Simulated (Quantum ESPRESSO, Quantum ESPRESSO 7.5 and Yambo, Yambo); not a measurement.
# InS (GaSe-type monolayer): G0W0 with Yambo, start to end

Wanted: ground state, empty states, screening and self-energy for InS (GaSe-type monolayer).

Program: Quantum ESPRESSO 7.5 and Yambo 5.3.0. Level of theory: PBE and many-body steps on it, plane waves. Results are calculated unless marked as measured.

## Step 1: Starting point

The cell holds 4 atoms: 2 In and 2 S. Its edges and angles: a = 3.924 Å, b = 3.924 Å, c = 19.000 Å, α = 90.0°, β = 90.0°, γ = 120.0°. Vacuum lies along c.

As a file:

```cif
data_structure
_symmetry_space_group_name_H-M 'P 1'
_symmetry_Int_Tables_number 1
_cell_length_a 3.9240
_cell_length_b 3.9240
_cell_length_c 19.0000
_cell_angle_alpha 90.000
_cell_angle_beta 90.000
_cell_angle_gamma 120.000
_cell_volume 253.36
loop_
_atom_site_label
_atom_site_type_symbol
_atom_site_fract_x
_atom_site_fract_y
_atom_site_fract_z
_atom_site_occupancy
In1 In 0.33333 0.66667 0.57436 1
In2 In 0.33333 0.66667 0.42564 1
S3 S 0.66667 0.33333 0.63623 1
S4 S 0.66667 0.33333 0.36377 1
```

The structure was relaxed with PBE. The runs that relaxed it are not among those shown.

## Step 2: Ground state

This step: Quantum ESPRESSO 7.5; DFT, PBE, plane waves, norm-conserving pseudopotentials.

The ground-state density comes first.

pw.in reads:

```
&control
  calculation = 'scf'
  prefix = 'x'
  outdir = 'o'
  pseudo_dir = 'pseudo'
/
&system
  ibrav = 0
  nat = 4
  ntyp = 2
  ecutwfc = 80.0
  nbnd = 33
  force_symmorphic = .true.
/
&electrons
  conv_thr = 1e-10
  electron_maxstep = 80
  mixing_beta = 0.5
/
ATOMIC_SPECIES
  In 114.82 In.upf
  S 32.06 S.upf
CELL_PARAMETERS angstrom
  3.9239509501 -0.0000000000 0.0000000000
  -1.9619754750 3.3982412060 0.0000000000
  0.0000000000 0.0000000000 19.0000000000
ATOMIC_POSITIONS crystal
  In 0.3333333333 0.6666666667 0.5743625222
  In 0.3333333333 0.6666666667 0.4256374778
  S 0.6666666667 0.3333333333 0.6362321880
  S 0.6666666667 0.3333333333 0.3637678120
K_POINTS automatic
  9 9 1 0 0 0
```

Command:

```console
OMP_NUM_THREADS=1 mpirun -n 8 pw.x -nk 8 -in pw.in > pw.out
```

The program printed:

```text
Program PWSCF v.7.5 starts

     This program is part of the open-source Quantum ESPRESSO suite
     for quantum simulation of materials; please cite
         "P. Giannozzi et al., J. Phys.:Condens. Matter 21 395502 (2009);
         "P. Giannozzi et al., J. Phys.:Condens. Matter 29 465901 (2017);
         "P. Giannozzi et al., J. Chem. Phys. 152 154105 (2020);
     in publications or presentations arising from this work. More details at
     Message from routine setup:
     using ibrav=0 with symmetry is DISCOURAGED, use correct ibrav instead

     G-vector sticks info

     bravais-lattice index     =            0
     lattice parameter (alat)  =       7.4152  a.u.
     unit-cell volume          =    1709.7317 (a.u.)^3
     number of atoms/cell      =            4
     number of atomic types    =            2
     number of electrons       =        54.00
     number of Kohn-Sham states=           33
     kinetic-energy cutoff     =      80.0000  Ry
     charge density cutoff     =     320.0000  Ry
     scf convergence threshold =      1.0E-10
     mixing beta               =       0.5000
     number of iterations used =            8  plain     mixing
     Exchange-correlation= PBE
                           (   1   4   3   4   0   0   0)

     celldm(1)=   7.415193  celldm(2)=   0.000000  celldm(3)=   0.000000
     celldm(4)=   0.000000  celldm(5)=   0.000000  celldm(6)=   0.000000

     crystal axes: (cart. coord. in units of alat)
               a(1) = (   1.000000  -0.000000   0.000000 )
               a(2) = (  -0.500000   0.866025   0.000000 )
               a(3) = (   0.000000   0.000000   4.842058 )

     reciprocal axes: (cart. coord. in units 2 pi/alat)
               b(1) = (  1.000000  0.577350 -0.000000 )
               b(2) = (  0.000000  1.154701 -0.000000 )
               b(3) = ( -0.000000 -0.000000  0.206524 )
     Pseudo is Norm-conserving + core correction, Zval = 21.0
     Generated using ONCVPSP code by D. R. Hamann
     Using radial grid of 1964 points,  6 beta functions with:
     Pseudo is Norm-conserving + core correction, Zval =  6.0
     Generated using ONCVPSP code by D. R. Hamann
     Using radial grid of 1146 points,  6 beta functions with:
     In               21.00   114.82000     In( 1.00)
     S                 6.00    32.06000     S ( 1.00)

     12 Sym. Ops. (no inversion) found

   Cartesian axes

     site n.     atom                  positions (alat units)
         1        In     tau(   1) = (  -0.0000000   0.5773503   2.7810969  )
         2        In     tau(   2) = (  -0.0000000   0.5773503   2.0609616  )
         3        S      tau(   3) = (   0.5000000   0.2886751   3.0806735  )
         4        S      tau(   4) = (   0.5000000   0.2886751   1.7613850  )

     number of k points=    12
                       cart. coord. in units 2pi/alat
        k(    1) = (   0.0000000   0.0000000   0.0000000), wk =   0.0246914
        k(    2) = (   0.0000000   0.1283001   0.0000000), wk =   0.1481481
        k(    3) = (   0.0000000   0.2566001   0.0000000), wk =   0.1481481
        k(    4) = (   0.0000000   0.3849002   0.0000000), wk =   0.1481481
        k(    5) = (   0.0000000   0.5132002   0.0000000), wk =   0.1481481
        k(    6) = (   0.1111111   0.1924501   0.0000000), wk =   0.1481481
        k(    7) = (   0.1111111   0.3207501   0.0000000), wk =   0.2962963
        k(    8) = (   0.1111111   0.4490502   0.0000000), wk =   0.2962963
        k(    9) = (   0.1111111   0.5773503   0.0000000), wk =   0.1481481
        k(   10) = (   0.2222222   0.3849002   0.0000000), wk =   0.1481481
        k(   11) = (   0.2222222   0.5132002   0.0000000), wk =   0.2962963
        k(   12) = (   0.3333333   0.5773503   0.0000000), wk =   0.0493827

     Dense  grid:   165325 G-vectors     FFT dimensions: (  45,  45, 216)

     Initial potential from superposition of free atoms

     starting charge      53.9921, renormalised to      54.0000
     Starting wfcs are   34 randomized atomic wfcs

     per-process dynamical memory:   127.0 Mb

     Self-consistent Calculation

     iteration #  1     ecut=    80.00 Ry     beta= 0.50

     Threshold (ethr) on eigenvalues was too large:
     Diagonalizing with lowered threshold

     total energy              =    -841.99611243 Ry
     estimated scf accuracy    <       0.25065313 Ry

     iteration #  2     ecut=    80.00 Ry     beta= 0.50

     total energy              =    -842.02891319 Ry
     estimated scf accuracy    <       0.24494936 Ry

     iteration #  3     ecut=    80.00 Ry     beta= 0.50

     total energy              =    -842.07905489 Ry
     estimated scf accuracy    <       0.01391482 Ry

     iteration #  4     ecut=    80.00 Ry     beta= 0.50

     total energy              =    -842.08058289 Ry
     estimated scf accuracy    <       0.00113682 Ry

     iteration #  5     ecut=    80.00 Ry     beta= 0.50

     total energy              =    -842.08068299 Ry
     estimated scf accuracy    <       0.00016195 Ry

     iteration #  6     ecut=    80.00 Ry     beta= 0.50

     total energy              =    -842.08071078 Ry
     estimated scf accuracy    <       0.00000182 Ry

     iteration #  7     ecut=    80.00 Ry     beta= 0.50

     total energy              =    -842.08071141 Ry
     estimated scf accuracy    <       0.00000171 Ry

     iteration #  8     ecut=    80.00 Ry     beta= 0.50

     total energy              =    -842.08071164 Ry
     estimated scf accuracy    <       0.00000004 Ry

     iteration #  9     ecut=    80.00 Ry     beta= 0.50

     total energy              =    -842.08071166 Ry
     estimated scf accuracy    <       0.00000001 Ry

     iteration # 10     ecut=    80.00 Ry     beta= 0.50

     total energy              =    -842.08071166 Ry
     estimated scf accuracy    <          5.6E-10 Ry

     iteration # 11     ecut=    80.00 Ry     beta= 0.50

     End of self-consistent calculation

          k = 0.0000 0.0000 0.0000 ( 20635 PWs)   bands (ev):

  -115.3740-115.3728 -73.8596 -73.8596 -73.8581 -73.8581 -73.8366 -73.8165
   -14.7293 -14.5479 -14.5479 -14.4796 -14.4796 -14.4455 -14.4455 -14.3117
   -14.2784 -14.2784 -13.1269 -12.9518  -5.9489  -3.6323  -1.6007  -1.6007
    -1.5403  -1.5403  -0.8467   0.8850   2.3166   4.6698   4.6698   5.1400
     5.2967

          k = 0.0000 0.1283 0.0000 ( 20729 PWs)   bands (ev):

  -115.3740-115.3728 -73.8597 -73.8596 -73.8582 -73.8581 -73.8366 -73.8165
   -14.7326 -14.5843 -14.5433 -14.5390 -14.4688 -14.4495 -14.4398 -14.3159
   -14.2793 -14.2451 -12.9953 -12.8312  -5.8828  -3.6902  -2.1664  -2.0560
    -1.7330  -1.6585  -0.7807   1.3835   2.8332   4.0340   4.7816   5.1777
     5.2975

          k = 0.0000 0.2566 0.0000 ( 20716 PWs)   bands (ev):

  -115.3740-115.3728 -73.8598 -73.8597 -73.8583 -73.8582 -73.8365 -73.8165
   -14.7652 -14.6460 -14.6344 -14.5360 -14.4597 -14.4418 -14.4209 -14.3272
   -14.2813 -14.1920 -12.6577 -12.5178  -5.7806  -4.1372  -3.0679  -2.5700
    -2.0402  -1.9346  -0.7870   1.9847   2.6476   4.1183   4.4703   4.9427
     5.6550

          k = 0.0000 0.3849 0.0000 ( 20626 PWs)   bands (ev):

     [... further k-points ...]

     highest occupied, lowest unoccupied level (ev):    -0.7632    0.8850

!    total energy              =    -842.08071166 Ry
     estimated scf accuracy    <          5.4E-11 Ry

     The total energy is the sum of the following terms:
     one-electron contribution =   -2637.63758244 Ry
     hartree contribution      =    1307.84865907 Ry
     xc contribution           =    -124.93369211 Ry
     ewald contribution        =     612.64190381 Ry

     convergence has been achieved in  11 iterations

     XML data file, charge density, pseudopotentials, collected wavefunctions

=------------------------------------------------------------------------------=
   JOB DONE.
=------------------------------------------------------------------------------=
```

The job ended after 26 s (8 MPI ranks of AMD EPYC 7B13 (Zen 3), shared host; peak memory 1.5 GiB; 3.4 min of CPU time).

This step gave:

| Quantity | Value |
| --- | --- |
| total energy | -11457.0917 eV |
| gap | 1.648 eV |
| k of the valence top | 0.1111, 0.1111, 0 |
| k of the conduction bottom | 0, 0, 0 |
| least direct gap | 1.732 eV |

The gap is indirect, with the least direct gap 0.08 eV higher.

## Step 3: Bands along the symmetry lines

Levels along a band path, at the cheap level, show where the edges lie and whether the meshes to come will hold them.

pw.in reads:

```
&control
  calculation = 'bands'
  prefix = 'x'
  outdir = 'o'
  pseudo_dir = 'pseudo'
/
&system
  ibrav = 0
  nat = 4
  ntyp = 2
  ecutwfc = 80.0
  nbnd = 33
  force_symmorphic = .true.
/
&electrons
  conv_thr = 1e-9
  electron_maxstep = 80
  diago_full_acc = .true.
  diago_thr_init = 5e-6
/
ATOMIC_SPECIES
  In 114.82 In.upf
  S 32.06 S.upf
CELL_PARAMETERS angstrom
  3.9239509501 -0.0000000000 0.0000000000
  -1.9619754750 3.3982412060 0.0000000000
  0.0000000000 0.0000000000 19.0000000000
ATOMIC_POSITIONS crystal
  In 0.3333333333 0.6666666667 0.5743625222
  In 0.3333333333 0.6666666667 0.4256374778
  S 0.6666666667 0.3333333333 0.6362321880
  S 0.6666666667 0.3333333333 0.3637678120
K_POINTS crystal
  25
  0.00000000 0.00000000 0.00000000 1
  0.06250000 0.00000000 0.00000000 1
  0.12500000 0.00000000 0.00000000 1
  0.18750000 0.00000000 0.00000000 1
  0.25000000 0.00000000 0.00000000 1
  0.31250000 0.00000000 0.00000000 1
  0.37500000 0.00000000 0.00000000 1
  0.43750000 0.00000000 0.00000000 1
  0.50000000 0.00000000 0.00000000 1
  0.47916667 0.04166667 0.00000000 1
  0.45833333 0.08333333 0.00000000 1
  0.43750000 0.12500000 0.00000000 1
  0.41666666 0.16666666 0.00000000 1
  0.39583333 0.20833333 0.00000000 1
  0.37500000 0.25000000 0.00000000 1
  0.35416666 0.29166666 0.00000000 1
  0.33333333 0.33333333 0.00000000 1
  0.29166666 0.29166666 0.00000000 1
  0.25000000 0.25000000 0.00000000 1
  0.20833333 0.20833333 0.00000000 1
  0.16666666 0.16666666 0.00000000 1
  0.12500000 0.12500000 0.00000000 1
  0.08333333 0.08333333 0.00000000 1
  0.04166667 0.04166667 0.00000000 1
  0.00000000 0.00000000 0.00000000 1
```

The program printed:

```text
[banner, memory and clock lines left out]
Program PWSCF v.7.5 starts

     Atomic positions and unit cell read from directory:
     o/x.save/

     Message from routine setup:
     using ibrav=0 with symmetry is DISCOURAGED, use correct ibrav instead

     G-vector sticks info

     bravais-lattice index     =            0
     lattice parameter (alat)  =       7.4152  a.u.
     unit-cell volume          =    1709.7317 (a.u.)^3
     number of atoms/cell      =            4
     number of atomic types    =            2
     number of electrons       =        54.00
     number of Kohn-Sham states=           33
     kinetic-energy cutoff     =      80.0000  Ry
     charge density cutoff     =     320.0000  Ry
     Exchange-correlation= PBE
                           (   1   4   3   4   0   0   0)

     celldm(1)=   7.415193  celldm(2)=   0.000000  celldm(3)=   0.000000
     celldm(4)=   0.000000  celldm(5)=   0.000000  celldm(6)=   0.000000

     crystal axes: (cart. coord. in units of alat)
               a(1) = (   1.000000  -0.000000   0.000000 )
               a(2) = (  -0.500000   0.866025   0.000000 )
               a(3) = (   0.000000   0.000000   4.842058 )

     reciprocal axes: (cart. coord. in units 2 pi/alat)
               b(1) = (  1.000000  0.577350 -0.000000 )
               b(2) = (  0.000000  1.154701 -0.000000 )
               b(3) = ( -0.000000 -0.000000  0.206524 )
     Pseudo is Norm-conserving + core correction, Zval = 21.0
     Generated using ONCVPSP code by D. R. Hamann
     Using radial grid of 1964 points,  6 beta functions with:
     Pseudo is Norm-conserving + core correction, Zval =  6.0
     Generated using ONCVPSP code by D. R. Hamann
     Using radial grid of 1146 points,  6 beta functions with:
     In               21.00   114.82000     In( 1.00)
     S                 6.00    32.06000     S ( 1.00)

     12 Sym. Ops. (no inversion) found

   Cartesian axes

     site n.     atom                  positions (alat units)
         1        In     tau(   1) = (  -0.0000000   0.5773503   2.7810969  )
         2        In     tau(   2) = (  -0.0000000   0.5773503   2.0609616  )
         3        S      tau(   3) = (   0.5000000   0.2886751   3.0806735  )
         4        S      tau(   4) = (   0.5000000   0.2886751   1.7613850  )

     number of k points=    25
                       cart. coord. in units 2pi/alat
        k(    1) = (   0.0000000   0.0000000   0.0000000), wk =   0.0800000
        k(    2) = (   0.0625000   0.0360844   0.0000000), wk =   0.0800000
        k(    3) = (   0.1250000   0.0721688   0.0000000), wk =   0.0800000
[...]
[... 13 further rows ...]
        k(   24) = (   0.0416667   0.0721688   0.0000000), wk =   0.0800000
        k(   25) = (   0.0000000   0.0000000   0.0000000), wk =   0.0800000

     Dense  grid:   165325 G-vectors     FFT dimensions: (  45,  45, 216)

     The potential is recalculated from file :
     o/x.save/charge-density

     Starting wfcs are   34 randomized atomic wfcs

     Band Structure Calculation

     End of band structure calculation

          k = 0.0000 0.0000 0.0000 ( 20635 PWs)   bands (ev):

  -115.3741-115.3728 -73.8597 -73.8597 -73.8582 -73.8582 -73.8366 -73.8166
   -14.7293 -14.5479 -14.5479 -14.4796 -14.4796 -14.4456 -14.4456 -14.3117
   -14.2784 -14.2784 -13.1269 -12.9518  -5.9490  -3.6323  -1.6007  -1.6007
    -1.5404  -1.5404  -0.8468   0.8850   2.3166   4.6697   4.6698   5.1402
     5.2968

          k = 0.0625 0.0361 0.0000 ( 20723 PWs)   bands (ev):

  -115.3741-115.3728 -73.8597 -73.8597 -73.8582 -73.8582 -73.8366 -73.8166
[...]
5.3049

          k = 0.1250 0.0722 0.0000 ( 20755 PWs)   bands (ev):

  -115.3741-115.3728 -73.8597 -73.8597 -73.8582 -73.8582 -73.8366 -73.8166
[...]
5.3320

[...]
k = 0.0417 0.0722 0.0000 ( 20719 PWs)   bands (ev):

  -115.3741-115.3728 -73.8597 -73.8597 -73.8582 -73.8582 -73.8366 -73.8166
[...]
5.3010

          k = 0.0000 0.0000 0.0000 ( 20635 PWs)   bands (ev):

  -115.3741-115.3728 -73.8597 -73.8597 -73.8582 -73.8582 -73.8366 -73.8166
[...]
-14.2784 -14.2784 -13.1269 -12.9518  -5.9490  -3.6323  -1.6007  -1.6007
    -1.5404  -1.5404  -0.8468   0.8850   2.3166   4.6698   4.6698   5.1401
     5.2968

     XML data file, pseudopotentials, collected wavefunctions
```

It took 14 s on 8 MPI ranks; peak memory 1.4 GiB; 1.8 min of CPU time.

Numbers from this step:

* gap: 1.650 eV
* k of the valence top: 0.0833, 0.0833, 0
* k of the conduction bottom: 0, 0, 0
* least direct gap: 1.732 eV

The gap is 1.650 eV, +0.002 eV from the run before at this level.

Electronic bands along the path, in eV, zero at the top of the highest filled band:

```tsv
point	band 24	band 25	band 26	band 27	band 28	band 29	band 30	band 31
Γ	-0.84	-0.78	-0.78	-0.08	1.65	3.08	5.44	5.44
halfway	-1.83	-1.36	-1.24	-0.06	2.82	3.20	5.02	5.08
M	-1.80	-1.64	-1.61	-0.80	2.39	2.61	4.42	4.85
halfway	-2.39	-1.98	-1.46	-0.80	2.76	3.09	4.66	5.00
K	-2.96	-1.78	-1.39	-0.90	2.75	3.38	4.25	5.32
halfway	-1.83	-1.77	-1.63	-0.10	3.10	3.53	4.70	5.42
Γ	-0.84	-0.78	-0.78	-0.08	1.65	3.08	5.44	5.44
```

(Continued in part 2 of 3.)

[Paths, hosts, dates, memory and timing lines, banners, echoed tables and standing remarks are left out of the program output.]

[Logs are printed without paths, hosts, clocks, repeated set-up lines and the standing remarks that a program may print on its own settings, such as how far it seeks lower states.]

[Runs of the session that timed out or met a known fault of the program may be left out.]

[Hosts, paths, dates, database ids (printed as entryN), source tags and the programs' standing remarks are cut or masked in the printed files.]
